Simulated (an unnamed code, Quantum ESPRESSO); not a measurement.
# Pd(110), 7 layers: vacuum level and surface dipole, part 2 of 6

Wanted: work functions and the surface dipole of Pd(110), 7 layers at several levels, with their cost.

Quantum ESPRESSO 7.5; plane-wave DFT, PBE, GBRV ultrasoft pseudopotentials; geometry and cross-check by the unnamed code with PAW datasets.

So far. Step 2 (Relaxation with the unnamed code): The relaxation lowers the energy by 7 meV an atom. Held were the atoms numbered 3, 4 and 5; the forces quoted are those on the free ones.

## Step 3: Self-consistent run

The work function is the vacuum level less the Fermi level, so the run needs a vacuum wide enough for a flat potential.

Level of this step: plane-wave DFT, PBE, GBRV ultrasoft pseudopotentials (Quantum ESPRESSO 7.5).

The input, scf.in:

```
&control
  prefix = 'scf'
  outdir = './out'
  pseudo_dir = './pseudo'
  calculation = 'scf'
  tprnfor = .true.
/
&system
  ibrav = 0
  nat = 7
  ntyp = 1
  ecutwfc = 40
  ecutrho = 200
  occupations = 'smearing'
  smearing = 'mv'
  degauss = 0.02
/
&electrons
  conv_thr = 1e-07
  mixing_beta = 0.4
  electron_maxstep = 120
  mixing_mode = 'local-TF'
/
ATOMIC_SPECIES
  Pd  106.4200  pd_pbe_v1.4.uspp.F.UPF
CELL_PARAMETERS angstrom
  3.89000000000000 0.00000000000000 0.00000000000000
  0.00000000000000 2.75064537880000 0.00000000000000
  0.00000000000000 0.00000000000000 24.25193613640000
ATOMIC_POSITIONS crystal
  Pd  0.000000000000 0.000000000000 0.328946038660
  Pd  0.500000000000 0.500000000000 0.382791062723
  Pd  0.000000000000 0.000000000000 0.443290190000
  Pd  0.500000000000 0.500000000000 0.500000000000
  Pd  0.000000000000 0.000000000000 0.556709810000
  Pd  0.500000000000 0.500000000000 0.617208935576
  Pd  0.000000000000 0.000000000000 0.671053995934
K_POINTS automatic
  8 10 1 0 0 0
```

Started as:

```console
$ OMP_NUM_THREADS=1 mpirun -n 4 pw.x -nk 4 -in scf.in > scf.out
```

Output:

```text
Program PWSCF v.7.5 starts
[citation notice left out]

     Parallel version (MPI & OpenMP), running on       4 processor cores
     Number of MPI processes:                 4
     Threads/MPI process:                     1

     MPI processes distributed on     1 nodes
[...]
Current dimensions of program PWSCF are:
     Max number of different atomic species (ntypx) = 10
     Max number of k-points (npk) =  40000
     Max angular momentum in pseudopotentials (lmaxx) =  4
     Message from routine setup:
     using ibrav=0 with symmetry is DISCOURAGED, use correct ibrav instead

     K-points division:     npool     =       4
     Subspace diagonalization in iterative solution of the eigenvalue problem:
     a serial algorithm will be used

     G-vector sticks info
     --------------------
     sticks:   dense  smooth     PW     G-vecs:    dense   smooth      PW
     Sum         607     493    155                83753    59893   10445

     Using Slab Decomposition

     bravais-lattice index     =            0
     lattice parameter (alat)  =       7.3510  a.u.
     unit-cell volume          =    1751.1656 (a.u.)^3
     number of atoms/cell      =            7
     number of atomic types    =            1
     number of electrons       =       112.00
     number of Kohn-Sham states=           67
     kinetic-energy cutoff     =      40.0000  Ry
     charge density cutoff     =     200.0000  Ry
     scf convergence threshold =      1.0E-07
     mixing beta               =       0.4000
     number of iterations used =            8  local-TF  mixing
     Exchange-correlation=  SLA  PW   PBX  PBC
                           (   1   4   3   4   0   0   0)

     celldm(1)=   7.351035  celldm(2)=   0.000000  celldm(3)=   0.000000
     celldm(4)=   0.000000  celldm(5)=   0.000000  celldm(6)=   0.000000

     crystal axes: (cart. coord. in units of alat)
               a(1) = (   1.000000   0.000000   0.000000 )
               a(2) = (   0.000000   0.707107   0.000000 )
               a(3) = (   0.000000   0.000000   6.234431 )

     reciprocal axes: (cart. coord. in units 2 pi/alat)
               b(1) = (  1.000000  0.000000  0.000000 )
               b(2) = (  0.000000  1.414214  0.000000 )
               b(3) = (  0.000000  0.000000  0.160400 )

     PseudoPot. # 1 for Pd read from file:
     ./pseudo/pd_pbe_v1.4.uspp.F.UPF
     Pseudo is Ultrasoft + core correction, Zval = 16.0
     Generated by new atomic code, or converted to UPF format
     Using radial grid of  887 points,  6 beta functions with:
                l(1) =   0
                l(2) =   0
                l(3) =   1
                l(4) =   1
                l(5) =   2
                l(6) =   2
     Q(r) pseudized with  8 coefficients,  rinner =    1.130   1.130   1.130
                                                       1.130   1.130

     atomic species   valence    mass     pseudopotential
     Pd               16.00   106.42000     Pd( 1.00)

      8 Sym. Ops., with inversion, found

   Cartesian axes

     site n.     atom                  positions (alat units)
         1        Pd     tau(   1) = (   0.0000000   0.0000000   2.0507913  )
         2        Pd     tau(   2) = (   0.5000000   0.3535534   2.3864844  )
         3        Pd     tau(   3) = (   0.0000000   0.0000000   2.7636621  )
         4        Pd     tau(   4) = (   0.5000000   0.3535534   3.1172154  )
         5        Pd     tau(   5) = (   0.0000000   0.0000000   3.4707688  )
         6        Pd     tau(   6) = (   0.5000000   0.3535534   3.8479464  )
         7        Pd     tau(   7) = (   0.0000000   0.0000000   4.1836398  )

     number of k points=    30  Marzari-Vanderbilt smearing, width (Ry)=  0.0200
                       cart. coord. in units 2pi/alat
        k(    1) = (   0.0000000   0.0000000   0.0000000), wk =   0.0250000
        k(    2) = (   0.0000000   0.1414214   0.0000000), wk =   0.0500000
        k(    3) = (   0.0000000   0.2828427   0.0000000), wk =   0.0500000
        k(    4) = (   0.0000000   0.4242641   0.0000000), wk =   0.0500000
        k(    5) = (   0.0000000   0.5656854   0.0000000), wk =   0.0500000
        k(    6) = (   0.0000000  -0.7071068   0.0000000), wk =   0.0250000
        k(    7) = (   0.1250000   0.0000000   0.0000000), wk =   0.0500000
        k(    8) = (   0.1250000   0.1414214   0.0000000), wk =   0.1000000
        k(    9) = (   0.1250000   0.2828427   0.0000000), wk =   0.1000000
        k(   10) = (   0.1250000   0.4242641   0.0000000), wk =   0.1000000
[...]
k(   30) = (  -0.5000000  -0.7071068   0.0000000), wk =   0.0250000

     Dense  grid:    83753 G-vectors     FFT dimensions: (  36,  24, 216)

     Smooth grid:    59893 G-vectors     FFT dimensions: (  30,  24, 192)

     Initial potential from superposition of free atoms

     starting charge     108.5000, renormalised to     112.0000

     negative rho (up, down):  5.538E-01 0.000E+00
     Starting wfcs are   84 randomized atomic wfcs

     Self-consistent Calculation

     iteration #  1     ecut=    40.00 Ry     beta= 0.40
     Davidson diagonalization with overlap
     ethr =  1.00E-02,  avg # of iterations =  7.4

     negative rho (up, down):  5.679E-01 0.000E+00

     total energy              =   -1390.32494222 Ry
     estimated scf accuracy    <      25.61366514 Ry

     iteration #  2     ecut=    40.00 Ry     beta= 0.40
[...]
negative rho (up, down):  5.598E-01 0.000E+00

[...]
total energy              =   -1390.63724956 Ry
     estimated scf accuracy    <       2.10296005 Ry

     iteration #  3     ecut=    40.00 Ry     beta= 0.40
[...]
negative rho (up, down):  5.609E-01 0.000E+00

[...]
total energy              =   -1390.71551422 Ry
     estimated scf accuracy    <       0.58281398 Ry

     iteration #  4     ecut=    40.00 Ry     beta= 0.40
[...]
negative rho (up, down):  5.584E-01 0.000E+00

[...]
total energy              =   -1390.74807739 Ry
     estimated scf accuracy    <       0.16888774 Ry

     iteration #  5     ecut=    40.00 Ry     beta= 0.40
[...]
negative rho (up, down):  5.588E-01 0.000E+00

[...]
total energy              =   -1390.75409155 Ry
     estimated scf accuracy    <       0.00010730 Ry

     iteration #  8     ecut=    40.00 Ry     beta= 0.40
[...]
negative rho (up, down):  5.603E-01 0.000E+00

[...]
total energy              =   -1390.75407330 Ry
     estimated scf accuracy    <       0.00004657 Ry

     iteration #  9     ecut=    40.00 Ry     beta= 0.40
[...]
negative rho (up, down):  5.595E-01 0.000E+00

[...]
total energy              =   -1390.75406015 Ry
     estimated scf accuracy    <       0.00002021 Ry

     iteration # 10     ecut=    40.00 Ry     beta= 0.40
[...]
negative rho (up, down):  5.586E-01 0.000E+00

[...]
total energy              =   -1390.75403524 Ry
     estimated scf accuracy    <       0.00001423 Ry

     iteration # 11     ecut=    40.00 Ry     beta= 0.40
[...]
negative rho (up, down):  5.575E-01 0.000E+00

[...]
total energy              =   -1390.75402434 Ry
     estimated scf accuracy    <       0.00000594 Ry

     iteration # 12     ecut=    40.00 Ry     beta= 0.40
[...]
negative rho (up, down):  5.576E-01 0.000E+00

[...]
total energy              =   -1390.75402519 Ry
     estimated scf accuracy    <       0.00000203 Ry

     iteration # 13     ecut=    40.00 Ry     beta= 0.40
[...]
negative rho (up, down):  5.576E-01 0.000E+00

[...]
total energy              =   -1390.75402528 Ry
     estimated scf accuracy    <       0.00000045 Ry

     iteration # 14     ecut=    40.00 Ry     beta= 0.40
[...]
negative rho (up, down):  5.576E-01 0.000E+00

[...]
total energy              =   -1390.75402540 Ry
     estimated scf accuracy    <       0.00000022 Ry

     iteration # 15     ecut=    40.00 Ry     beta= 0.40
[...]
negative rho (up, down):  5.576E-01 0.000E+00

[...]
End of self-consistent calculation

          k = 0.0000 0.0000 0.0000 (  7501 PWs)   bands (ev):

   -45.5219 -45.4721 -45.4411 -45.3781 -45.3316 -45.3298 -45.2963 -45.2799
   -45.2445 -45.2070 -45.1980 -45.1925 -45.1849 -45.1671 -45.1186 -44.7959
   -44.7959 -44.7351 -44.7351 -44.6152 -44.6146  -2.1584  -1.0822  -0.5855
    -0.2366  -0.1020   0.0939   0.4019   0.4960   0.9224   1.1310   1.3190
     1.4875   1.5519   1.7405   1.8555   1.8706   1.8724   2.1933   2.2499
     2.2738   2.4279   2.7170   2.7353   2.9009   3.1339   3.2655   3.3438
     3.3681   3.3942   3.5843   3.6088   4.0451   4.1195   4.1536   4.3450
     4.3463   4.5641   4.7235   5.1218   6.7409   8.6411   8.8167   9.0482
    10.0512  10.1853  10.7922

          k = 0.0000 0.1414 0.0000 (  7475 PWs)   bands (ev):

   -45.5123 -45.4737 -45.4349 -45.3775 -45.3501 -45.3262 -45.3236 -45.2800
   -45.2391 -45.2252 -45.2099 -45.2079 -45.2033 -45.1635 -45.1185 -44.8162
   -44.8162 -44.7353 -44.7352 -44.6129 -44.6123  -1.9217  -0.8747  -0.4109
    -0.1181   0.0792   0.2292   0.5847   0.5867   0.9233   1.1003   1.1683
     1.4533   1.4543   1.4848   1.5683   1.9376   1.9414   2.0991   2.1322
     2.3222   2.4935   2.7169   2.9310   2.9776   3.1740   3.2188   3.2838
     3.3701   3.4176   3.5964   3.7100   3.8629   4.1147   4.2077   4.2647
     4.2954   4.4764   4.7176   5.2736   6.9449   8.8374   9.2488   9.5133
    10.2690  10.3925  11.2268

          k = 0.0000 0.2828 0.0000 (  7461 PWs)   bands (ev):

   -45.4851 -45.4819 -45.4179 -45.3970 -45.3956 -45.3654 -45.3168 -45.2812
   -45.2735 -45.2693 -45.2660 -45.2193 -45.2133 -45.1601 -45.1195 -44.8683
   -44.8681 -44.7358 -44.7358 -44.6070 -44.6064  -1.2770  -0.4097  -0.0442
     0.1522   0.3003   0.3088   0.4891   0.6418   0.8562   1.0038   1.0906
     1.1473   1.2330   1.6742   1.6828   1.8969   1.9434   2.2695   2.3611
     2.4720   2.5569   2.5895   2.8440   3.0202   3.1198   3.2407   3.3098
     3.5054   3.6061   3.7217   3.7369   3.7809   4.0275   4.0632   4.2396
     4.3866   4.6672   4.7119   5.7012   7.5171   9.3862   9.8434  10.8802
    10.9812  11.1021  12.9705

          k = 0.0000 0.4243 0.0000 (  7504 PWs)   bands (ev):

   -45.5026 -45.4587 -45.4530 -45.4449 -45.3946 -45.3893 -45.3480 -45.3085
   -45.3059 -45.3050 -45.2848 -45.2455 -45.2069 -45.1605 -45.1231 -44.9294
   -44.9288 -44.7365 -44.7365 -44.6000 -44.5996  -0.4575  -0.1883  -0.1850
     0.0550   0.1532   0.1879   0.3100   0.6424   0.7442   0.8251   1.1195
     1.1781   1.2193   1.5998   1.6339   2.0052   2.2488   2.4875   2.7016
     2.7282   2.8757   3.1181   3.1194   3.2396   3.4104   3.4635   3.4758
     3.5728   3.8809   3.9849   4.0575   4.0660   4.1540   4.1969   4.4470
     4.4969   4.5962   4.7383   6.3806   8.3367  10.1539  10.8012  11.6625
    11.7151  11.9424  12.8154

          k = 0.0000 0.5657 0.0000 (  7528 PWs)   bands (ev):

   -45.5281 -45.5113 -45.4994 -45.4285 -45.4085 -45.4001 -45.3723 -45.3310
   -45.3122 -45.2954 -45.2910 -45.2790 -45.2037 -45.1651 -45.1293 -44.9745
   -44.9733 -44.7372 -44.7372 -44.5946 -44.5942  -0.5205  -0.3589  -0.2506
    -0.1309   0.0779   0.1687   0.3206   0.4585   0.5595   0.8704   1.0993
     1.2949   1.3005   1.3523   1.6002   2.0347   2.1181   2.5835   2.8683
     3.0623   3.1536   3.3484   3.3651   3.6957   3.7821   3.8887   3.9400
     4.1526   4.1969   4.2885   4.3159   4.3321   4.3583   4.6620   4.7101
     5.1711   5.2903   5.6689   7.3014   8.9803   9.2320   9.7000  11.1063
    11.1656  12.2991  12.8175

          k = 0.0000-0.7071 0.0000 (  7506 PWs)   bands (ev):

   -45.5383 -45.5312 -45.5189 -45.4464 -45.4316 -45.3728 -45.3622 -45.3370
   -45.3114 -45.3022 -45.2950 -45.2914 -45.2032 -45.1685 -45.1327 -44.9902
   -44.9885 -44.7375 -44.7375 -44.5925 -44.5922  -0.6303  -0.4548  -0.3596
    -0.2447   0.0447   0.2057   0.2523   0.3556   0.7443   0.7898   1.1275
     1.1843   1.3089   1.4513   1.5123   1.9382   2.3172   2.4746   2.8436
     3.1848   3.3196   3.5282   3.6787   3.7655   3.8267   3.8661   4.1028
     4.2196   4.2806   4.3361   4.3791   4.4024   4.6101   4.6519   4.7492
     6.9543   7.0144   7.2908   7.4232   7.7103   7.7713   7.9843  10.7533
    10.8082  13.5143  14.0418

[...]
the Fermi energy is     4.4826 ev

!    total energy              =   -1390.75402534 Ry
     estimated scf accuracy    <       0.00000003 Ry
     smearing contrib. (-TS)   =       0.00321192 Ry
     internal energy E=F+TS    =   -1390.75723726 Ry

     The total energy is F=E-TS. E is the sum of the following terms:
     one-electron contribution =  -11642.03705065 Ry
     hartree contribution      =    5860.14815368 Ry
     xc contribution           =    -219.34709443 Ry
     ewald contribution        =    4610.47875415 Ry

     convergence has been achieved in  15 iterations

     negative rho (up, down):  5.576E-01 0.000E+00

     Forces acting on atoms (cartesian axes, Ry/au):

     atom    1 type  1   force =     0.00000000    0.00000000    0.00008771
     atom    2 type  1   force =     0.00000000    0.00000000   -0.00062272
     atom    3 type  1   force =     0.00000000    0.00000000   -0.01164063
     atom    4 type  1   force =     0.00000000    0.00000000    0.00000000
     atom    5 type  1   force =     0.00000000    0.00000000    0.01164063
     atom    6 type  1   force =     0.00000000    0.00000000    0.00062272
     atom    7 type  1   force =     0.00000000    0.00000000   -0.00008771

     Total force =     0.016486     Total SCF correction =     0.000905

[...]
=------------------------------------------------------------------------------=
   JOB DONE.
=------------------------------------------------------------------------------=
```

This step gave:

| Property | Result |
| --- | --- |
| free energy | -18922.1725 eV |
| Fermi energy | 4.483 eV |

The run needed 15 iterations to bring the estimated error under 1e-07 Ry; the largest force on any atom, held or free, is 0.30 eV/Å.

## Step 4: Potential by pp.x

plot_num = 11 writes the bare and Hartree potential. It leaves out exchange and correlation, which fade slowly, so it flattens close to the surface.

The input, pot.in:

```
&inputpp
  prefix = 'scf'
  outdir = './out'
  filplot = 'pot.dat'
  plot_num = 11
/
```

Started as:

```console
$ OMP_NUM_THREADS=1 mpirun -n 4 pp.x -in pot.in > pot.out
```

Output:

```text
[banner, memory and clock lines left out]
Program POST-PROC v.7.5 starts

          URL

     ./out/scf.save/

     IMPORTANT: XC functional enforced from input :
     Exchange-correlation= PBE
                           (   1   4   3   4   0   0   0)
     Any further DFT definition will be discarded
     Please, verify this is what you really want

     negative rho (up, down):  5.576E-01 0.000E+00

     Calling punch_plot, plot_num =  11
     Writing data to file  pot.dat
     Message from routine chdens:
     namelist plot not found or invalid, exiting
```

Numbers from this step:

| Item | Value |
| --- | --- |
| work function of the upper face | 4.916 eV |
| slope of the potential above | 1.37e-4 eV/Å |
| upper vacuum line continued to the top atoms, over the Fermi level | 4.916 eV |
| work function of the lower face | 4.916 eV |
| slope of the potential below | -8.46e-5 eV/Å |
| lower vacuum line continued to the bottom atoms, over the Fermi level | 4.916 eV |

Electrostatic potential energy of an electron; zero at the Fermi level. The potential energy, planar mean by z:

z (Å), potential energy, planar mean (eV) and a bar from the least value:
```
        0       4.92 ##############################
        1       4.92 ##############################
        2       4.92 ##############################
        3       4.92 ##############################
        4       4.92 ##############################
        5       4.90 ##############################
        6       4.76 ##############################
        7       2.40 #######################
        8      -6.00 #
        9      -6.16 #
       10      -4.68 ####
       11      -6.01 #
       12      -6.36 
       13      -5.72 ##
       14      -4.90 ####
       15      -6.36 
       16      -5.98 #
       17      -0.07 #################
       18       4.60 #############################
       19       4.89 ##############################
       20       4.91 ##############################
       21       4.92 ##############################
       22       4.92 ##############################
       23       4.92 ##############################
       24       4.92 ##############################
```

Electrostatic potential energy in the ca plane at fractional y = 0.000, with atoms of Pd within 0.2 Å of it. With pseudopotentials it is smooth inside the atoms' cores, unlike the true potential.

Ten even steps from '0' (-32 eV) to '9' (5 eV), each cell a mean:
```
99998510026873000378610015884100269999999999
99999742358986323689742247987423589999999999
99999987789998777899987788998877899999999999
99999999999899999998999999999999999999999999
99999999998889999988899999889999999999999999
99999999998899999988999999889999999999999999
99999998899999888999988889999888999999999999
99999864578987545789864468998645789999999999
99998621137884101488631026885211379999999999
99998400026872000278510014874000268999999999
```
Columns run along c (16.0 Å, from fractional 0.22 to 0.88 of the cell; values clipped at the 3rd and 97th percentile), rows up along a (3.9 Å). Atoms in or near the plane, at fractional coordinates: Pd at (0.33, 0.00), Pd at (0.44, 0.00), Pd at (0.56, 0.00), Pd at (0.67, 0.00).

The vacuum is flat to 0.1 meV/Å, so its level is well defined. Inside the slab the curve depends on the local part of the pseudopotentials; only the vacuum level has a meaning of its own.

## Step 5: Macroscopic average

A running mean over one period damps the atomic wiggles and leaves the mean of this pseudopotential's potential.

The input, avg.in:

```
1
pot.dat
1.0
705
3
2.5989832160
```

Started as:

```console
$ OMP_NUM_THREADS=1 average.x < avg.in > avg.out
```

Output:

```text
[banner, memory and clock lines left out]
Program AVERAGE v.7.5 starts

          URL

     Reading header from file  pot.dat
     Reading data from file  pot.dat
     Output written to file avg.dat

[...]
```

This step gave:

| Item | Value |
| --- | --- |
| average.x's running mean inside the slab, on the run's own zero | -1.291 eV |
| mean potential by an exact Fourier window inside the slab, on the run's own zero | -1.291 eV |

Electrostatic potential energy of an electron; zero at the Fermi level; window 1.3753 Å. Potential energy against z:

| z (Å) | planar mean (eV) | running mean (eV) |
| --- | --- | --- |
| 0.0 | 4.92 | 4.92 |
| 0.5 | 4.92 | 4.92 |
| 1.0 | 4.92 | 4.92 |
| 1.5 | 4.92 | 4.92 |
| 2.0 | 4.92 | 4.92 |
| 2.5 | 4.92 | 4.92 |
| 3.0 | 4.92 | 4.92 |
| 3.5 | 4.92 | 4.92 |
| 4.0 | 4.92 | 4.91 |
| 4.5 | 4.91 | 4.91 |
| 5.0 | 4.90 | 4.90 |
| 5.5 | 4.87 | 4.85 |
| 6.0 | 4.76 | 4.66 |
| 6.5 | 4.32 | 3.88 |
| 7.0 | 2.42 | 1.43 |
| 7.5 | -2.75 | -2.18 |
| 8.0 | -6.02 | -5.02 |
| 8.5 | -6.07 | -6.06 |
| 9.0 | -6.16 | -6.08 |
| 9.5 | -5.86 | -5.60 |
| 10.0 | -4.68 | -5.30 |
| 10.5 | -5.70 | -5.51 |
| 11.0 | -6.01 | -5.86 |
| 11.5 | -5.74 | -5.97 |
| 12.0 | -6.37 | -6.01 |
| 12.5 | -5.83 | -6.00 |
| 13.0 | -5.72 | -5.94 |
| 13.5 | -6.34 | -5.70 |
| 14.0 | -4.89 | -5.36 |
| 14.5 | -4.98 | -5.39 |
| 15.0 | -6.39 | -5.87 |
| 15.5 | -6.15 | -6.14 |
| 16.0 | -5.97 | -5.74 |
| 16.5 | -4.91 | -3.81 |
| 17.0 | -0.0705 | -0.361 |
| 17.5 | 3.72 | 2.87 |
| 18.0 | 4.61 | 4.40 |
| 18.5 | 4.83 | 4.78 |
| 19.0 | 4.89 | 4.88 |
| 19.5 | 4.91 | 4.91 |
| 20.0 | 4.91 | 4.91 |
| 20.5 | 4.92 | 4.92 |
| 21.0 | 4.92 | 4.92 |
| 21.5 | 4.92 | 4.92 |
| 22.0 | 4.92 | 4.92 |
| 22.5 | 4.92 | 4.92 |
| 23.0 | 4.92 | 4.92 |
| 23.5 | 4.92 | 4.92 |
| 24.0 | 4.92 | 4.92 |

Where the running mean is not flat inside, average.x's window, rounded to the grid, doesn't match the spacings there.

(Part 2 of 6 ends here.)

[Logs are printed without paths, hosts, clocks, repeated set-up lines and the standing remarks that a program may print on its own settings, such as how far it seeks lower states.]

[Hosts, paths, dates, database ids (printed as entryN), source tags and the programs' standing remarks are cut or masked in the printed files.]

[Maps of the electrostatic potential energy from the unnamed code leave out the sawtooth potential of an applied field or a dipole correction, so their vacuum need not be flat; planar profiles and work functions include it.]
